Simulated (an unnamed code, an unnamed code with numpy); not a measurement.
Entries from a set of simulations; values are calculated unless marked as measured.

```
! title: Band extrema and thermoelectric coefficients of GaP
! method: DFT r2SCAN, scalar-relativistic, plane waves, PAW; PAW set soft_1
! program: the unnamed code and the unnamed code with numpy post-processing
! settings of one run: cutoff 500 eV, 8×8×8 k-mesh, fixed occupations, PAW set soft 1
! cost: 7 runs, 56 s in all on 4 threads of Arm Neoverse N1, shared host (the runs of this entry)
! notes: The valence top is 3-fold degenerate, so holes have several branches whose masses depend on direction. Spin–orbit coupling, left out here, would split a branch off, which lowers the hole density of states and the p-type Seebeck coefficient. Semilocal functionals usually give gaps that are too small, and light masses that are too light along with them. Spin–orbit coupling is left out, which can shift and split bands of the heavier elements.
! gap: 1.846 eV, indirect
! valence-band maximum: Γ
! conduction-band minimum: Γ–X at 0.85
! electron masses (mₑ): 0.225, 0.225, 1.03
! electron valleys: 6
! hole masses along [100], from the top branch down (mₑ): 0.368, 0.368, 0.126
! hole masses along [111], from the top branch down (mₑ): 0.859, 0.859, 0.0904
! Seebeck coefficient at 300 K, n-type 1e19 cm⁻³ (x, y, z): -328, -328, -328 µV/K
! Seebeck coefficient at 300 K, p-type 1e19 cm⁻³ (x, y, z): 352, 352, 352 µV/K
CELL_PARAMETERS angstrom
0.00000 2.72578 2.72578
2.72578 0.00000 2.72578
2.72578 2.72578 0.00000
ATOMIC_POSITIONS crystal
Ga 0.00000 0.00000 0.00000
P 0.25000 0.25000 0.25000
```

[Launcher and loader lines and one remark on files are left out of these logs.]

[Logs are printed without paths, hosts, clocks, repeated set-up lines and the standing remarks that a program may print on its own settings, such as how far it seeks lower states.]

[Hosts, paths, dates, database ids (printed as entryN), source tags and the programs' standing remarks are cut or masked in the printed files.]
